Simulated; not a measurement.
**Simulated STM of 1T-CrO2, 2 layers, AB**

Wanted: filled- and empty-state images of 1T-CrO2, 2 layers, AB.

Program: an electronic-structure code. Level of theory: plane-wave DFT, r2SCAN-D4, built-in PAW, in the first sound run; inputs show where later runs differ. Results are calculated unless marked as measured.

Most raw output is cut from this account.

### Step 1. Starting point

The cell holds 6 atoms: 4 O and 2 Cr. Its edges and angles: a = 2.784 Å, b = 2.784 Å, c = 45.381 Å, α = 90.0°, β = 90.0°, γ = 120.0°. Vacuum lies along c.

### Step 2. Relaxation

The starting cell is a guess, so the in-plane lattice and the atoms are relaxed first, with the slab cut off from its images along the normal.

input.yaml reads:

```yaml
crystal:
  lattice:
    - [2.783753, 0.0, 0.0]
    - [-1.3918765, 2.4108008159, 0.0]
    - [0.0, 0.0, 45.3814341717]
  atoms:
    - { symbol: O, position: [0.6666666667, 0.3333333333, 0.4208769588] }
    - { symbol: Cr, position: [0.0, 0.0, 0.4444627833], spin: 3.0 }
    - { symbol: O, position: [0.3333333333, 0.6666666667, 0.4680486079] }
    - { symbol: O, position: [0.0, 0.0, 0.5319513921] }
    - { symbol: Cr, position: [0.3333333333, 0.6666666667, 0.5555372167], spin: 3.0 }
    - { symbol: O, position: [0.6666666667, 0.3333333333, 0.5791230412] }
  periodic: [true, true, false]
magnetization:
  spin_polarized: true
kpoints:
  mp_grid: { grid: [11, 11, 1] }
hamiltonian:
  xc: r2scan
  dispersion: d4
scf:
  occupations: { method: fermi_dirac, width: 0.05 }
  convergence: { dr2_threshold: 1.0e-09 }
relax:
  f_tol: 0.015
  max_steps: 90
  cell: {}
output:
  write_potential: true
  write_density: true
  volumetric_format: npy
```

Started as:

```bash
> dft run input.yaml --threads 4 --pin off --max-ram 6144MiB --backend cpu --events-out ev --progress --plain --runs-dir out
```

The job ended after 2.5 min (4 threads of Arm Neoverse V2, shared host; peak memory 1.8 GiB).

Relaxation path:

| step | energy less that of the first step (eV) | largest force component (eV/Å) | volume (Å³) |
| --- | --- | --- | --- |
| 1 | 0.0000 | 1.7828 | 304.56 |
| 2 | -0.4575 | 0.6001 | 321.29 |
| 3 | -0.5137 | 0.0608 | 324.60 |
| 4 | -0.5121 | 0.0670 | 324.82 |
| 5 | -0.5146 | 0.0445 | 323.18 |
| 6 | -0.5157 | 0.0040 | 324.75 |
| 7 | -0.5157 | 0.0003 | 324.90 |
| 8* | -0.5193 | 0.0005 | 324.90 |

Relaxation steps marked * repeat the geometry before them on a plane-wave basis chosen anew for their cell, so energy and pressure can jump there. Relaxation step 4 was tried and not accepted.

Forces are held to the 12 operations that the run works with; a distortion that breaks them can't arise in this run.

| cell as run | before | after | change |
| --- | --- | --- | --- |
| a (Å) | 2.784 | 2.875 | +3.3 % |
| b (Å) | 2.784 | 2.875 | +3.3 % |

The atoms that moved most (Å, along periodic axes as changes of fractional coordinates times the final cell, across vacuum about the mean position):

| atom | dx | dy | dz | length |
| --- | --- | --- | --- | --- |
| O1 | 0.000 | 0.000 | 0.437 | 0.437 |
| O6 | 0.000 | 0.000 | -0.437 | 0.437 |
| Cr5 | 0.000 | 0.000 | -0.304 | 0.304 |
| Cr2 | 0.000 | 0.000 | 0.304 | 0.304 |
| O4 | 0.000 | 0.000 | -0.170 | 0.170 |
| O3 | 0.000 | 0.000 | 0.170 | 0.170 |

The relaxed structure:

```xyz
6
Lattice="2.8752 0.0000 0.0000 -1.4376 2.4900 0.0000 0.0000 0.0000 45.3814" Properties=species:S:1:pos:R:3
O     1.4376    0.8300   19.5366
Cr    0.0000    0.0000   20.4744
O     0.0000    1.6600   21.4103
O     0.0000    0.0000   23.9712
Cr    0.0000    1.6600   24.9070
O     1.4376    0.8300   25.8448
```

Numbers from this step:

* energy at zero smearing: -9041.4449 eV
* total moment: 4.000 μB
* site moments: -0.09137, 1.830, -0.09722, -0.09722, 1.830, -0.09137 μB

Site moment by atom:

| atom | site moment (μB) |
| --- | --- |
| O1 | -0.09 |
| Cr2 | 1.83 |
| O3 | -0.10 |
| O4 | -0.10 |
| Cr5 | 1.83 |
| O6 | -0.09 |

The lattice constant a goes from 2.784 to 2.875 Å.

### Step 3. Band densities for the images

This step: plane-wave DFT, r2SCAN-D4, built-in PAW; Tersoff-Hamann images.

In the Tersoff-Hamann model the current follows the density of the states between the Fermi level and the bias, at the tip's place. That density is a faint tail, so the mesh is dense, empty bands are added and converged tightly, and narrow windows give the spectrum.

The cell differs from the one that the last finished run ended in (c 45.381 → 23.308 Å).

input.yaml reads:

```yaml
crystal:
  lattice:
    - [2.8752177121, 0.0, 0.0]
    - [-1.4376088561, 2.4900115801, 0.0]
    - [0.0, 0.0, 23.308162309]
  atoms:
    - { symbol: O, position: [0.6666666667, 0.3333333333, 0.3646791149], spin: -0.09 }
    - { symbol: Cr, position: [0.0, 0.0, 0.4049123273], spin: 1.83 }
    - { symbol: O, position: [0.3333333333, 0.6666666667, 0.4450646155], spin: -0.1 }
    - { symbol: O, position: [0.0, 0.0, 0.5549353845], spin: -0.1 }
    - { symbol: Cr, position: [0.3333333333, 0.6666666667, 0.5950876727], spin: 1.83 }
    - { symbol: O, position: [0.6666666667, 0.3333333333, 0.6353208851], spin: -0.09 }
magnetization:
  spin_polarized: true
kpoints:
  mp_grid: { grid: [24, 24, 1] }
hamiltonian:
  xc: r2scan
  dispersion: d4
scf:
  occupations: { method: fermi_dirac, width: 0.05 }
  convergence: { dr2_threshold: 1.0e-09 }
  n_extra_bands: 13
efield:
  axis: 3
  dipole_correction: true
  ramp_position: 0.97
  ramp_width: 0.06
output:
  band_densities:
    - { e_range: [-0.8, 0] }
    - { e_range: [-2.0, 0] }
    - { e_range: [-3.0, 0] }
    - { e_range: [0, 0.8] }
    - { e_range: [0, 2.0] }
    - { e_range: [0, 3.0] }
    - { e_range: [-3.0, -2.8] }
    - { e_range: [-2.8, -2.6] }
    - { e_range: [-2.6, -2.4] }
    - { e_range: [-2.4, -2.2] }
    - { e_range: [-2.2, -2.0] }
    - { e_range: [-2.0, -1.8] }
    - { e_range: [-1.8, -1.6] }
    - { e_range: [-1.6, -1.4] }
    - { e_range: [-1.4, -1.2] }
    - { e_range: [-1.2, -1.0] }
    - { e_range: [-1.0, -0.8] }
    - { e_range: [-0.8, -0.6] }
    - { e_range: [-0.6, -0.4] }
    - { e_range: [-0.4, -0.2] }
    - { e_range: [-0.2, 0.0] }
    - { e_range: [0.0, 0.2] }
    - { e_range: [0.2, 0.4] }
    - { e_range: [0.4, 0.6] }
    - { e_range: [0.6, 0.8] }
    - { e_range: [0.8, 1.0] }
    - { e_range: [1.0, 1.2] }
    - { e_range: [1.2, 1.4] }
    - { e_range: [1.4, 1.6] }
    - { e_range: [1.6, 1.8] }
    - { e_range: [1.8, 2.0] }
    - { e_range: [2.0, 2.2] }
    - { e_range: [2.2, 2.4] }
    - { e_range: [2.4, 2.6] }
    - { e_range: [2.6, 2.8] }
    - { e_range: [2.8, 3.0] }
  band_residual_tolerance: 0.0001
  dos: { projected: true, e_range: [-5, 4] }
  write_potential: true
  write_density: true
  volumetric_format: npy
```

Run time: 1.7 min. Hardware: 4 threads; peak memory 1.6 GiB.

Numbers from this step:

| Item | Value |
| --- | --- |
| energy at zero smearing | -9041.4484 eV |
| site moments | -0.09243, 1.832, -0.09813, -0.09813, 1.832, -0.09242 μB |
| work function, upper face | 7.529 eV |
| dipole along the normal | -3.52e-6 e·Å |
| decay constant at -0.8 V | 1.598 Å⁻¹ |
| decay constant at -2 V | 1.616 Å⁻¹ |
| decay constant at -3 V | 1.635 Å⁻¹ |
| decay constant at +0.8 V | 1.504 Å⁻¹ |
| decay constant at +2 V | 1.463 Å⁻¹ |
| decay constant at +3 V | 1.423 Å⁻¹ |

Tip height over the top atom over a1 and a2. Constant current at the density 3.320e-07 e/Å^3, sample bias +2 V.

Values in Å, 12 rows by 16 columns, each cell a mean:
```
3.989 3.989 3.990 3.990 3.991 3.992 3.993 3.993 3.993 3.993 3.992 3.991 3.990 3.990 3.989 3.989
3.991 3.990 3.987 3.985 3.983 3.982 3.981 3.980 3.981 3.983 3.985 3.986 3.989 3.991 3.992 3.992
3.994 3.990 3.985 3.980 3.975 3.973 3.972 3.972 3.976 3.980 3.985 3.990 3.995 3.997 3.998 3.997
3.997 3.991 3.983 3.977 3.970 3.968 3.969 3.972 3.979 3.986 3.994 4.000 4.005 4.007 4.007 4.004
4.000 3.992 3.981 3.975 3.969 3.969 3.973 3.979 3.989 3.997 4.006 4.013 4.017 4.017 4.014 4.009
4.001 3.992 3.981 3.976 3.973 3.976 3.982 3.991 4.003 4.011 4.020 4.025 4.027 4.025 4.019 4.013
4.001 3.992 3.983 3.980 3.981 3.986 3.995 4.004 4.016 4.024 4.031 4.034 4.033 4.030 4.021 4.013
3.998 3.991 3.985 3.984 3.989 3.995 4.006 4.016 4.026 4.033 4.037 4.037 4.034 4.029 4.019 4.010
3.995 3.990 3.988 3.990 3.996 4.004 4.014 4.022 4.030 4.035 4.036 4.035 4.030 4.023 4.013 4.005
3.992 3.990 3.990 3.994 4.001 4.008 4.017 4.022 4.028 4.030 4.030 4.027 4.020 4.014 4.005 3.999
3.990 3.989 3.992 3.995 4.002 4.007 4.013 4.017 4.020 4.020 4.018 4.015 4.009 4.004 3.997 3.993
3.989 3.989 3.991 3.994 3.998 4.001 4.004 4.006 4.007 4.007 4.004 4.002 3.998 3.995 3.991 3.989
```
Columns: a1 from 0 to 0.958; rows upwards: a2 from 0 to 0.958.

Tip height over the top atom over a1 and a2. Constant current at the density 5.760e-07 e/Å^3, sample bias +3 V, tip polarisation 0.4 along the up spin.

Ten even steps from '_' (3.969 Å) to '@' (4.034 Å):
```
--------------====================--------------
------------------------------------------------
----------::::::::::::::::::::::::--------------
==------::::::..............::::::------========
==----::::::......____......::::::----==========
==----::::....__________....::::----============
====--::....____________....::--====++++++++++++
====--::....__________....::--====++++******++++
====--::..____________..::--====++************++
++==--::..__________..::--==++++**##########**++
++==--::....____....::--==++****##%%%%%%%%##****
++==--::..........::--==++**####%%%%%%%%%%####**
++==--::........::--==++**####%%@@@@@@@@%%####**
++==--::::::::::--==++**####%%@@@@@@@@@@%%####**
====--::::::::--====++**##%%@@@@@@@@@@@@%%##**++
====--::::::--====++**##%%@@@@@@@@@@@@@@%%##**++
==------------==++**##%%%%@@@@@@@@@@@@%%%%##**++
==----------==++++**##%%%%@@@@@@@@@@%%%%##**++++
==--------====++****##%%%%@@@@@@@@%%%%##****++==
==------======++****##%%%%%%%%%%%%%%##****++====
--------======++****################****++======
--------======++++******######******++++======--
--------======++++++++********++++++++======----
--------============++++++++++============------
```
Columns: a1 from 0 to 0.958; rows upwards: a2 from 0 to 0.958.

Tip height over the top atom over a1 and a2. Constant current at the density 1.490e-05 e/Å^3, sample bias -0.8 V.

Ten even steps from '0' (2.26 Å) to '9' (2.68 Å):
```
222233444555555444332222
222233334444444333322222
222222333333333322222222
333222222222222222333333
333222111111112223334444
443321100000112334445554
543321000000123345555555
544321000001234456666666
554321000012345566777766
654321000123456677888776
654321001234567788888877
654321112345677889998877
654321123456778999999877
654322234567789999999877
543322334567899999999876
543222345678899999998876
543223456678999999998766
433233456788999999988765
332233456788999999887654
322234556788899988876554
222234556778888887765543
222234556677777776655432
222234456667777666544322
222233455566666555433222
```
Columns: a1 from 0 to 0.958; rows upwards: a2 from 0 to 0.958.

Tip height over the top atom over a1 and a2. Constant current at the density 5.086e-07 e/Å^3, sample bias -2 V.

Values in Å, 12 rows by 16 columns, each cell a mean:
```
3.978 3.979 3.982 3.984 3.988 3.990 3.993 3.994 3.994 3.993 3.990 3.987 3.984 3.981 3.979 3.978
3.982 3.982 3.981 3.980 3.980 3.979 3.978 3.978 3.979 3.980 3.980 3.981 3.982 3.982 3.983 3.983
3.989 3.985 3.980 3.976 3.972 3.969 3.968 3.969 3.972 3.976 3.981 3.985 3.990 3.992 3.993 3.993
3.996 3.989 3.980 3.973 3.966 3.964 3.964 3.968 3.976 3.983 3.992 3.999 4.005 4.007 4.006 4.003
4.002 3.992 3.980 3.972 3.966 3.965 3.970 3.976 3.989 3.998 4.010 4.016 4.021 4.022 4.018 4.012
4.004 3.993 3.980 3.973 3.970 3.972 3.981 3.991 4.005 4.016 4.027 4.033 4.035 4.033 4.026 4.017
4.003 3.991 3.980 3.976 3.977 3.983 3.996 4.007 4.022 4.032 4.041 4.044 4.044 4.039 4.029 4.018
3.999 3.988 3.981 3.980 3.986 3.994 4.009 4.021 4.035 4.043 4.048 4.049 4.045 4.038 4.025 4.014
3.992 3.985 3.981 3.984 3.993 4.003 4.018 4.028 4.040 4.045 4.048 4.046 4.039 4.030 4.017 4.005
3.985 3.981 3.982 3.987 3.998 4.008 4.020 4.029 4.037 4.040 4.039 4.035 4.026 4.017 4.004 3.995
3.980 3.979 3.982 3.988 3.999 4.007 4.017 4.023 4.027 4.027 4.024 4.019 4.010 4.002 3.992 3.984
3.977 3.978 3.982 3.987 3.995 4.001 4.007 4.010 4.011 4.010 4.007 4.002 3.994 3.988 3.982 3.979
```
Columns: a1 from 0 to 0.958; rows upwards: a2 from 0 to 0.958.

Density over a1 and a2. Constant height 4 Å over the top atom, sample bias -0.8 V, tip polarisation 0.4 along the up spin.

Ten even steps from '0' (1.32 × 1e-7 e/Å³) to '9' (1.98 × 1e-7 e/Å³):
```
222223333333333333322222
222222222222222222222222
222222222111122222222222
322221111111111122223333
332211100000011122333333
332211000000011223334443
332210000000012233444444
432210000000122344555554
432110000001123455666655
432110000011234566676665
432110000112345677777765
432110001123456788888765
432211112234567889988765
432211122345678999998765
432211223456789999998765
432222234567889999988765
332222334567899999987654
332223345667899999876654
322223345677889988776543
322233445667888887665443
222233445667777776654433
222233445566666665544332
222233344555555554433322
222233334444444443333222
```
Columns: a1 from 0 to 0.958; rows upwards: a2 from 0 to 0.958.

The local density of states 4 A over the top atom by energy, zero at the Fermi level; values in e/(Å³ eV):

| energy (eV) | mean over the cell | over O (atom 6) | over Cr (atom 5) |
| --- | --- | --- | --- |
| -2.90 | 2.2e-8 | 2.6e-8 | 2.0e-8 |
| -2.70 | 1.8e-8 | 2.6e-8 | 1.4e-8 |
| -2.30 | 1.6e-7 | 2.1e-7 | 1.3e-7 |
| -2.10 | 1.6e-7 | 2.2e-7 | 1.1e-7 |
| -1.70 | 3.9e-7 | 4.7e-7 | 3.4e-7 |
| -1.50 | 5.8e-7 | 6.7e-7 | 5.3e-7 |
| -1.30 | 5.5e-7 | 6.2e-7 | 5.2e-7 |
| -0.90 | 3.6e-8 | 4.0e-8 | 3.4e-8 |
| -0.70 | 1.2e-7 | 1.4e-7 | 1.1e-7 |
| -0.50 | 1.7e-7 | 2.1e-7 | 1.4e-7 |
| -0.10 | 1.6e-7 | 2.0e-7 | 1.3e-7 |
| 0.10 | 2.1e-7 | 2.7e-7 | 1.7e-7 |
| 0.50 | 2.3e-7 | 2.5e-7 | 2.1e-7 |
| 0.70 | 5.5e-7 | 5.8e-7 | 5.3e-7 |
| 0.90 | 4.2e-7 | 4.4e-7 | 4.1e-7 |
| 1.30 | 0 | 0 | 0 |
| 1.50 | 0 | 0 | 0 |
| 1.70 | 0 | 0 | 0 |
| 2.10 | 7.5e-8 | 7.3e-8 | 6.8e-8 |
| 2.30 | 3.3e-7 | 3.2e-7 | 3.3e-7 |
| 2.70 | 1.0e-7 | 1.1e-7 | 9.1e-8 |
| 2.90 | 1.5e-7 | 1.6e-7 | 1.4e-7 |

Table of spin polarisation of the vacuum states at 4 A by energy, zero at the Fermi level:

| energy (eV) | mean over the cell | over O (atom 6) | over Cr (atom 5) |
| --- | --- | --- | --- |
| -2.90 | -0.708 | -0.780 | -0.679 |
| -2.70 | -0.430 | -0.433 | -0.389 |
| -2.30 | -0.235 | -0.247 | -0.227 |
| -2.10 | -0.431 | -0.364 | -0.580 |
| -1.70 | -0.389 | -0.386 | -0.397 |
| -1.50 | -0.165 | -0.149 | -0.177 |
| -1.30 | 0.360 | 0.350 | 0.367 |
| -0.90 | 1 | 1 | 1 |
| -0.70 | 1 | 1 | 1 |
| -0.50 | 1 | 1 | 1 |
| -0.10 | 1 | 1 | 1 |
| 0.10 | 1 | 1 | 1 |
| 0.50 | 1 | 1 | 1 |
| 0.70 | 1 | 1 | 1 |
| 0.90 | 1 | 1 | 1 |
| 1.30 | - | - | - |
| 1.50 | - | - | - |
| 1.70 | - | - | - |
| 2.10 | -1 | -1 | -1 |
| 2.30 | -1 | -1 | -1 |
| 2.70 | -1 | -1 | -1 |
| 2.90 | -1 | -1 | -1 |

States from 0 to 0.8 eV. Table of planar mean of the window's density by height over the top atom:

| height over the top atom (Å) | planar mean of the window's density (e/Å³) |
| --- | --- |
| 1.50 | 5.3e-4 |
| 1.75 | 2.4e-4 |
| 2.00 | 1.1e-4 |
| 2.25 | 5.1e-5 |
| 2.50 | 2.4e-5 |
| 2.75 | 1.1e-5 |
| 3.00 | 5.1e-6 |
| 3.25 | 2.4e-6 |
| 3.50 | 1.1e-6 |
| 3.75 | 5.3e-7 |
| 4.00 | 2.5e-7 |
| 4.25 | 1.2e-7 |
| 4.50 | 5.5e-8 |
| 4.75 | 2.6e-8 |
| 5.00 | 1.3e-8 |
| 5.25 | 6.0e-9 |
| 5.50 | 2.9e-9 |
| 5.75 | 1.4e-9 |
| 6.00 | 6.7e-10 |
| 6.25 | 3.2e-10 |
| 6.50 | 1.6e-10 |
| 6.75 | 7.6e-11 |
| 7.00 | 3.7e-11 |

Projected DOS per atom over height of the atomic layer and energy from the Fermi level. Layers: O Cr O O Cr O from below.

Values in states/eV, 22 rows by 6 columns, each cell a mean:
```
0.43 1.24 0.44 0.44 1.24 0.43
0.43 2.25 0.42 0.42 2.25 0.43
0.13 2.32 0.13 0.13 2.32 0.13
0.10 1.49 0.10 0.10 1.49 0.10
0.05 1.06 0.05 0.05 1.06 0.05
0.00 0.00 0.00 0.00 0.00 0.00
0.00 0.00 0.00 0.00 0.00 0.00
0.07 0.17 0.08 0.08 0.17 0.07
0.15 0.42 0.16 0.16 0.42 0.15
0.36 1.05 0.35 0.35 1.05 0.36
0.29 1.15 0.29 0.29 1.15 0.29
0.24 1.86 0.22 0.22 1.86 0.24
0.21 0.30 0.22 0.22 0.30 0.21
0.81 0.08 0.81 0.81 0.08 0.81
0.84 0.13 0.84 0.84 0.13 0.84
0.73 0.18 0.73 0.73 0.18 0.73
0.51 0.22 0.49 0.49 0.22 0.51
1.31 0.66 1.37 1.37 0.66 1.31
1.24 0.68 1.05 1.05 0.68 1.24
0.68 0.45 0.57 0.57 0.45 0.68
0.90 0.51 0.99 0.99 0.51 0.90
0.95 0.63 0.97 0.97 0.63 0.95
```
Columns: height of the atomic layer (Å) from 8.5 to 14.8 (not evenly spaced); rows upwards: energy from the Fermi level (eV) from -4.97 to 3.92.

(Continued in part 2 of 2.)

[Logs are printed without paths, hosts, clocks, repeated set-up lines and the standing remarks that a program may print on its own settings, such as how far it seeks lower states.]

[Hosts, paths, dates, database ids (printed as entryN), source tags and the programs' standing remarks are cut or masked in the printed files.]
